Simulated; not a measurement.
# Simulated STM of Re(0001)-(√3×√3)R30°-Ce, hcp site, part 3 of 4

What would an STM show on Re(0001)-(√3×√3)R30°-Ce, hcp site at several biases?

Plane-wave DFT, LDA, built-in PAW (the session's first sound run).

So far, work function, upper face (eV): step 2 (relaxing the slab) 2.89; step 3 (band densities for the images) 2.86.

## Step 4: Another functional: hamiltonian.xc = "r2scan"

This step: plane-wave DFT, r2SCAN, built-in PAW; Tersoff-Hamann images, but for the change named below.

The geometry is kept and the functional is r2SCAN; other changes against the main runs: but for the change named below files and cutoff 420 → 500.

File input.yaml:

```yaml
crystal:
  lattice:
    - [4.7804602289, 0.0, 0.0]
    - [2.3902301144, 4.14, 0.0]
    - [0.0, 0.0, 26.9368537587]
  atoms:
    - { symbol: Re, position: [0.0, 0.3333333333, 0.3155528139] }
    - { symbol: Re, position: [0.3333333333, 0.6666666667, 0.3155528139] }
    - { symbol: Re, position: [0.6666666667, 0.0, 0.3155528139] }
    - { symbol: Re, position: [-1.7e-09, 0.0, 0.3982907616] }
    - { symbol: Re, position: [0.333333335, 0.3333333317, 0.3982907616] }
    - { symbol: Re, position: [0.6666666667, 0.6666666683, 0.3982907616] }
    - { symbol: Re, position: [0.0, 0.3333333333, 0.479742226] }
    - { symbol: Re, position: [0.3333333333, 0.6666666667, 0.479742226] }
    - { symbol: Re, position: [0.6666666667, 0.0, 0.4833539895] }
    - { symbol: Re, position: [0.0107584051, 0.0, 0.5594574702] }
    - { symbol: Re, position: [0.3225749282, 0.3440917385, 0.5594574702] }
    - { symbol: Re, position: [0.6666666667, 0.6559082615, 0.5594574702] }
    - { symbol: Ce, position: [0.6666666667, 1.0, 0.6375891014] }
kpoints:
  mp_grid: { grid: [18, 18, 1] }
hamiltonian:
  xc: r2scan
scf:
  occupations: { method: fermi_dirac, width: 0.05 }
  convergence: { dr2_threshold: 1.0e-09 }
  n_extra_bands: 26
efield:
  axis: 3
  dipole_correction: true
  ramp_position: 0.97
  ramp_width: 0.06
output:
  band_densities: [{ e_range: [-0.4, 0] }, { e_range: [0, 0.4] }]
  write_potential: true
  write_density: true
  volumetric_format: npy
```

On the command line:

```console
> dft run input.yaml --threads 4 --pin off --max-ram 12288MiB --backend cpu --events-out ev --progress --plain --runs-dir out
```

Numbers of over 12 decimals in the logs are rounded to 6 here.

Output:

```text
[...]
Crystal: 13 atoms, lattice volume = 533.110 Å³
Basis set: ecut = 500 eV, 13521 PW (Γ), exchange–correlation on 144×144×800 points (64 copies of the dense FFT grid, shifted against one another)
Bands: 122, of which v1, the nominal top of the filled ones, is band 96 counted from 1 (95 counted from 0)
Symmetry: 6 space group operations
[...]
k-points: 37 of 324 (time reversal used)
[...]
SCF iter   1: F=—  HF=-137160.388454 eV  |F-HF|=—  |Δ(HF+E_count)|=         —  Δρ=4.15e-2  dr2=8.09e1  dr2_τ=1.19e0  ethr=3.10e-3  p=0.000 e·Å  D=3.05e-8 V/Å  ΔV_dip=-0.00 eV  dr2_dipole=3.44e0  V_vac-E_F(+/−)=7.63/7.63 eV  ⟨swp⟩=9.9  Hψ=23593  notcnv=0  defer=37
[...]
SCF iter  13: F=—  HF=-137153.402061 eV  |F-HF|=—  |Δ(HF+E_count)|=         —  Δρ=1.42e-3  dr2=3.12e-2  dr2_τ=5.33e-4  ethr=3.62e-7  p=0.273 e·Å  D=9.28e-2 V/Å  ΔV_dip=-2.50 eV  dr2_dipole=1.19e-2  V_vac-E_F(+/−)=2.61/5.11 eV  ⟨swp⟩=2.9  Hψ=6804  notcnv=0  defer=248
[...]
iteration 13: the lowest order of the open f orbitals that was found in this iteration's bands is taken; no other order was found there
SCF iter  14: F=—  HF=-137153.400025 eV  |F-HF|=—  |Δ(HF+E_count)|=   2.04e-3  Δρ=4.66e-4  dr2=9.50e-4  dr2_τ=1.56e-4  ethr=3.62e-7  p=0.276 e·Å  D=9.38e-2 V/Å  ΔV_dip=-2.53 eV  dr2_dipole=2.35e-5  V_vac-E_F(+/−)=2.59/5.11 eV  ⟨swp⟩=4.3  Hψ=9765  notcnv=0  defer=246
[...]
SCF iter  24: F=-137153.400551 eV  HF=-137153.400551 eV  |F-HF|=2.91e-10  |Δ(HF+E_count)|=  2.04e-10  Δρ=6.92e-8  dr2=1.43e-10  dr2_τ=1.58e-12  ethr=1.00e-12  p=0.276 e·Å  D=9.37e-2 V/Å  ΔV_dip=-2.52 eV  dr2_dipole=6.94e-11  V_vac-E_F(+/−)=2.59/5.11 eV  ⟨swp⟩=15.7  Hψ=19562  notcnv=0
SCF 1 converged in 24 iterations: F = -137153.400551 eV  dr2 = 1.43e-10
[...]
SCF converged after 24 iterations
Free energy (F): -137153.400551 eV
[...]
Internal energy: -137153.290558 eV  (E = F + TS)
E sigma→0 (E₀):  -137153.345554 eV
Entropy (-TS):   -0.109993 eV (-8.461 meV/atom)
Fermi energy:    6.529977 eV
Dipole field:    D = 0.093696 V/Å  (p = 0.276044 e·Å, saw-weighted, corrected)
Work function:   Φ+ = 2.5871 eV   Φ− = 5.1109 eV
[...]
--- Band table (eV; the first three rows and the last of 37) ---
  k-point 0: bands = [... 92 lower, 5.4909, 5.5314, 6.1958, 6.1958, 6.5074, 6.5074, 6.5979, 6.9107, ... 22 higher]
  k-point 1: bands = [... 92 lower, 5.5241, 5.6146, 6.1635, 6.1844, 6.4760, 6.5017, 6.5557, 6.9083, ... 22 higher]
  k-point 2: bands = [... 92 lower, 5.6191, 5.6633, 6.0792, 6.1480, 6.3460, 6.4829, 6.5025, 6.8972, ... 22 higher]
  k-point 36: bands = [... 92 lower, 5.9360, 6.2122, 6.6548, 6.6548, 6.8220, 6.9073, 6.9552, 6.9552, ... 22 higher]
--- Band densities, each state counted as filled ---
  window                                       electrons  max residual (eV)  cut levels
  e_range: [-0.4, 0]                            4.537037             2.9e-6           0
  e_range: [0, 0.4]                             8.098765             2.3e-5           0
```

It took 9.1 min on 4 threads of Arm Neoverse V1, shared host; peak memory 4.7 GiB.

Numbers from this step:

```yaml
energy_at_zero_smearing: -137153.3456 eV
work_function_upper_face: 2.587 eV
work_function_lower_face: 5.111 eV
dipole_along_the_normal: 0.2760 e·Å
decay_constant_at_minus_0p4_v: 0.8346 Å⁻¹
decay_constant_at_plus_0p4_v: 0.8092 Å⁻¹
step_between_the_vacuum_levels: -2.524 eV
```

Tip height over the top atom over a1 and a2. Constant current at the density 3.802e-04 e/Å^3, sample bias -0.4 V.

Ten even steps from '0' (2.91 Å) to '9' (3.14 Å):
```
421112346789999875
431101235678999876
532100123567888876
532100012345677776
432100001234556665
432100000112344554
322100000011223333
221100000001111222
111111111111111111
000111122222110000
000112233333221000
000112344554432100
000123455666543210
000123456777765321
100123567888876532
110123567899987643
211123467899998754
321112457899999865
```
Columns: a1 from 0 to 0.944; rows upwards: a2 from 0 to 0.944.

Tip height over the top atom over a1 and a2. Constant current at the density 1.544e-03 e/Å^3, sample bias +0.4 V.

Values in Å, 12 rows by 16 columns, each cell a mean:
```
3.001 2.996 2.993 2.994 3.001 3.010 3.017 3.018 3.010 2.995 2.981 2.975 2.978 2.990 3.000 3.003
3.008 3.002 2.995 2.992 2.994 3.000 3.008 3.013 3.011 3.004 2.995 2.989 2.991 2.998 3.006 3.011
3.017 3.010 3.002 2.994 2.990 2.991 2.995 3.000 3.003 3.003 3.001 3.000 3.003 3.009 3.015 3.019
3.019 3.013 3.005 2.996 2.991 2.989 2.990 2.992 2.995 2.996 2.997 2.999 3.003 3.010 3.016 3.020
3.012 3.009 3.004 2.997 2.992 2.990 2.990 2.991 2.992 2.993 2.992 2.993 2.996 3.001 3.007 3.011
3.003 3.002 2.998 2.995 2.992 2.992 2.994 2.996 2.998 2.998 2.996 2.993 2.993 2.994 2.997 3.001
2.992 2.993 2.993 2.992 2.992 2.994 2.998 3.003 3.009 3.010 3.008 3.004 2.998 2.993 2.991 2.991
2.988 2.990 2.992 2.993 2.994 2.996 2.999 3.004 3.012 3.017 3.018 3.015 3.008 3.000 2.993 2.989
2.990 2.990 2.994 2.998 3.001 3.002 3.001 3.001 3.005 3.011 3.017 3.019 3.017 3.011 3.002 2.994
2.992 2.991 2.996 3.002 3.008 3.009 3.006 3.001 2.996 2.997 3.003 3.010 3.014 3.012 3.006 2.998
2.994 2.992 2.996 3.003 3.011 3.017 3.015 3.007 2.992 2.981 2.978 2.985 2.996 3.003 3.004 3.000
2.996 2.993 2.994 3.000 3.009 3.017 3.020 3.015 2.999 2.981 2.970 2.970 2.981 2.993 3.000 3.000
```
Columns: a1 from 0 to 0.944; rows upwards: a2 from 0 to 0.944.

The work function comes to 2.59 eV, -0.28 eV from the first level.

## Step 5: Another functional: hamiltonian.xc = "pbe"

This step: plane-wave DFT, PBE, built-in PAW; Tersoff-Hamann images, but for the change named below.

The geometry is kept and the functional is PBE; other changes against the main runs: but for the change named below files.

input.yaml: that of step 4 with these lines changed.

```diff
@@ -22,3 +22,3 @@
 hamiltonian:
-  xc: r2scan
+  xc: pbe
 scf:
```

Output:

```text
[...]
Crystal: 13 atoms, lattice volume = 533.110 Å³
Basis set: ecut = 420 eV, 10261 PW (Γ)
Bands: 122, of which v1, the nominal top of the filled ones, is band 96 counted from 1 (95 counted from 0)
Symmetry: 6 space group operations
[...]
k-points: 37 of 324 (time reversal used)
[...]
SCF iter   1: F=—  HF=-136986.725829 eV  |F-HF|=—  |Δ(HF+E_count)|=         —  Δρ=9.06e-3  dr2=1.74e0  ethr=1.77e-3  p=0.259 e·Å  D=8.81e-2 V/Å  ΔV_dip=-2.37 eV  dr2_dipole=3.01e-1  V_vac-E_F(+/−)=2.57/4.94 eV  ⟨swp⟩=9.3  Hψ=21655  notcnv=0  defer=93
[...]
SCF iter  13: F=-136986.704432 eV  HF=-136986.704432 eV  |F-HF|=3.20e-10  |Δ(HF+E_count)|=   1.08e-9  Δρ=1.88e-7  dr2=3.88e-10  ethr=1.00e-12  p=0.262 e·Å  D=8.89e-2 V/Å  ΔV_dip=-2.39 eV  dr2_dipole=2.65e-11  V_vac-E_F(+/−)=2.65/5.04 eV  ⟨swp⟩=15.3  Hψ=14768  notcnv=0
SCF 1 converged in 13 iterations: F = -136986.704432 eV  dr2 = 3.88e-10
[...]
SCF converged after 13 iterations
Free energy (F): -136986.704432 eV
[...]
Internal energy: -136986.582069 eV  (E = F + TS)
E sigma→0 (E₀):  -136986.643251 eV
Entropy (-TS):   -0.122363 eV (-9.413 meV/atom)
Fermi energy:    6.579388 eV
Dipole field:    D = 0.088855 V/Å  (p = 0.261779 e·Å, saw-weighted, corrected)
Work function:   Φ+ = 2.6504 eV   Φ− = 5.0438 eV
[...]
--- Band table (eV; the first three rows and the last of 37) ---
  k-point 0: bands = [... 92 lower, 5.5742, 5.6314, 6.2882, 6.2882, 6.5663, 6.5663, 6.6810, 6.9165, ... 22 higher]
  k-point 1: bands = [... 92 lower, 5.6065, 5.7038, 6.2554, 6.2749, 6.5414, 6.5615, 6.6366, 6.9146, ... 22 higher]
  k-point 2: bands = [... 92 lower, 5.6993, 5.7518, 6.1694, 6.2337, 6.4288, 6.5521, 6.5619, 6.9036, ... 22 higher]
  k-point 36: bands = [... 92 lower, 6.0562, 6.2486, 6.7125, 6.7125, 6.8105, 6.9127, 6.9643, 6.9643, ... 22 higher]
--- Band densities, each state counted as filled ---
  window                                       electrons  max residual (eV)  cut levels
  e_range: [-0.4, 0]                            4.870370             4.4e-6           0
  e_range: [0, 0.4]                            11.691358             5.7e-5           0
```

The job ended after 2 min (4 threads; peak memory 3.1 GiB).

This step gave:

* energy at zero smearing: -136986.6433 eV
* work function, upper face: 2.650 eV
* work function, lower face: 5.044 eV
* dipole along the normal: 0.2618 e·Å
* decay constant at -0.4 V: 0.8263 Å⁻¹
* decay constant at +0.4 V: 0.8034 Å⁻¹
* step between the vacuum levels: -2.393 eV

Tip height over the top atom over a1 and a2. Constant current at the density 4.097e-04 e/Å^3, sample bias -0.4 V.

Ten even steps from '0' (2.89 Å) to '9' (3.16 Å):
```
4211124678999876
5311113467899876
5320001346778876
5321000124566766
4321000012345555
3321000001223344
2211000001112222
1111111111111111
0011122222211000
0001223344332100
0001234555543210
0001245667665321
0001346778876532
1111346789987653
2111246789998764
3211235789999875
```
Columns: a1 from 0 to 0.938; rows upwards: a2 from 0 to 0.938.

Tip height over the top atom over a1 and a2. Constant current at the density 1.646e-03 e/Å^3, sample bias +0.4 V.

Values in Å, 16 rows by 16 columns:
```
3.01 2.96 2.93 2.92 2.92 2.95 2.99 3.04 3.09 3.13 3.16 3.17 3.17 3.14 3.10 3.06
3.02 2.98 2.94 2.92 2.92 2.93 2.96 3.00 3.05 3.09 3.13 3.15 3.15 3.14 3.11 3.06
3.02 2.98 2.94 2.92 2.91 2.91 2.93 2.97 3.01 3.05 3.08 3.11 3.12 3.11 3.09 3.06
3.01 2.98 2.94 2.92 2.90 2.90 2.91 2.94 2.97 3.00 3.04 3.06 3.08 3.08 3.07 3.04
2.99 2.97 2.94 2.92 2.90 2.90 2.90 2.91 2.93 2.96 2.99 3.01 3.03 3.04 3.03 3.02
2.97 2.95 2.93 2.92 2.91 2.90 2.90 2.90 2.91 2.93 2.95 2.97 2.98 2.99 2.99 2.98
2.95 2.94 2.93 2.92 2.91 2.91 2.91 2.91 2.91 2.92 2.92 2.93 2.94 2.95 2.96 2.95
2.92 2.92 2.92 2.92 2.92 2.92 2.93 2.93 2.92 2.92 2.92 2.92 2.92 2.92 2.93 2.93
2.91 2.91 2.92 2.92 2.93 2.94 2.95 2.96 2.95 2.95 2.94 2.93 2.92 2.91 2.91 2.91
2.90 2.90 2.91 2.93 2.95 2.97 2.98 2.99 2.99 2.98 2.97 2.95 2.93 2.92 2.91 2.90
2.90 2.90 2.91 2.93 2.96 2.99 3.01 3.03 3.04 3.03 3.02 2.99 2.97 2.94 2.92 2.90
2.90 2.90 2.91 2.94 2.97 3.00 3.04 3.06 3.08 3.08 3.07 3.04 3.01 2.98 2.94 2.92
2.92 2.91 2.91 2.93 2.97 3.01 3.05 3.08 3.11 3.12 3.11 3.09 3.06 3.02 2.98 2.94
2.94 2.92 2.92 2.93 2.96 3.00 3.05 3.09 3.13 3.15 3.15 3.14 3.11 3.06 3.02 2.98
2.96 2.93 2.92 2.92 2.95 2.99 3.04 3.09 3.13 3.16 3.17 3.17 3.14 3.10 3.06 3.01
2.99 2.95 2.92 2.92 2.94 2.97 3.02 3.07 3.12 3.15 3.18 3.18 3.16 3.13 3.09 3.04
```
Columns: a1 from 0 to 0.938; rows upwards: a2 from 0 to 0.938.

The work function comes to 2.65 eV, -0.21 eV from the first level.

## Step 6: Varying the input

This step: plane-wave DFT, LDA, built-in PAW; Tersoff-Hamann images.

A run with a changed input: it repeats the earlier run that gave the images with kpoints.mp_grid.grid from [18, 18, 1] to [4, 4, 1]; its output block differs too.

input.yaml: that of step 5 with these lines changed.

```diff
@@ -20,5 +20,5 @@
 kpoints:
-  mp_grid: { grid: [18, 18, 1] }
+  mp_grid: { grid: [4, 4, 1] }
 hamiltonian:
-  xc: pbe
+  xc: lda
 scf:
```

Output:

```text
[...]
Crystal: 13 atoms, lattice volume = 533.110 Å³
Basis set: ecut = 420 eV, 10261 PW (Γ)
Bands: 122, of which v1, the nominal top of the filled ones, is band 96 counted from 1 (95 counted from 0)
Symmetry: 6 space group operations
[...]
k-points: 4 of 16 (time reversal used)
[...]
SCF iter   1: F=—  HF=-133682.341452 eV  |F-HF|=—  |Δ(HF+E_count)|=         —  Δρ=8.18e-3  dr2=1.84e0  ethr=1.77e-3  p=0.259 e·Å  D=8.81e-2 V/Å  ΔV_dip=-2.37 eV  dr2_dipole=3.70e-1  V_vac-E_F(+/−)=2.99/5.36 eV  ⟨swp⟩=9.0  Hψ=2315  notcnv=0  defer=10
[...]
SCF iter  13: F=-133682.278347 eV  HF=-133682.278347 eV  |F-HF|=6.98e-10  |Δ(HF+E_count)|=  3.78e-10  Δρ=2.03e-7  dr2=4.42e-10  ethr=1.00e-12  p=0.259 e·Å  D=8.80e-2 V/Å  ΔV_dip=-2.37 eV  dr2_dipole=7.85e-12  V_vac-E_F(+/−)=2.91/5.28 eV  ⟨swp⟩=16.0  Hψ=2010  notcnv=0
SCF 1 converged in 13 iterations: F = -133682.278347 eV  dr2 = 4.42e-10
[...]
SCF converged after 13 iterations
Free energy (F): -133682.278347 eV
[...]
Internal energy: -133682.142411 eV  (E = F + TS)
E sigma→0 (E₀):  -133682.210379 eV
Entropy (-TS):   -0.135936 eV (-10.457 meV/atom)
Fermi energy:    6.272001 eV
Dipole field:    D = 0.087958 V/Å  (p = 0.259137 e·Å, saw-weighted, corrected)
Work function:   Φ+ = 2.9145 eV   Φ− = 5.2838 eV
[...]
--- Band table (eV) ---
  k-point 0: bands = [... 92 lower, 5.2947, 5.3647, 5.9943, 5.9943, 6.2650, 6.2650, 6.4223, 6.5840, ... 22 higher]
  k-point 1: bands = [... 92 lower, 5.5824, 5.7312, 5.8304, 5.9897, 6.1998, 6.2983, 6.3154, 6.4720, ... 22 higher]
  k-point 2: bands = [... 92 lower, 5.8554, 6.0726, 6.4114, 6.4808, 6.4921, 6.5715, 6.5867, 6.6036, ... 22 higher]
  k-point 3: bands = [... 92 lower, 5.9533, 6.0149, 6.1606, 6.3015, 6.4624, 6.5518, 6.6031, 6.6084, ... 22 higher]
--- Band densities, each state counted as filled ---
  window                                       electrons  max residual (eV)  cut levels
  e_range: [-0.4, 0]                            4.625000             1.0e-6           0
  e_range: [0, 0.4]                            13.750000             2.7e-5           0
```

The job ended after 14 s (4 threads; peak memory 1.3 GiB).

| quantity | this run | earlier run | difference |
| --- | --- | --- | --- |
| work function, upper face (eV) | 2.915 | 2.864 | 0.051 |
| work function, lower face (eV) | 5.284 | 5.347 | -0.063 |
| dipole along the normal (e·Å) | 0.2591 | 0.2715 | -0.012 |
| decay constant at -0.4 V (Å⁻¹) | 0.9040 | 0.8671 | 0.037 |
| corrugation at -0.4 V, setpoint from 3 Å (Å) | 0.2994 | 0.2747 | 0.025 |
| decay constant at +0.4 V (Å⁻¹) | 0.8532 | 0.8438 | 0.0093 |
| corrugation at +0.4 V, setpoint from 3 Å (Å) | 0.2883 | 0.3121 | -0.024 |

What moves beyond 0.01 in its unit (for the dipole 0.5 % and 5e-5 e·Å, for corrugations under 0.1 Å a tenth of their size): dipole along the normal (-0.0124 e·Å), work function, lower face (-0.0627 eV), work function, upper face (+0.0506 eV), decay constant at -0.4 V (+0.0369 Å⁻¹) and corrugation at -0.4 V, setpoint from 3 Å (+0.0246 Å), among others.

The change shows in the results, which are not taken further.

(Part 3 of 4 ends here.)

[Logs are printed without paths, hosts, clocks, repeated set-up lines and the standing remarks that a program may print on its own settings, such as how far it seeks lower states.]

[Hosts, paths, dates, database ids (printed as entryN), source tags and the programs' standing remarks are cut or masked in the printed files.]
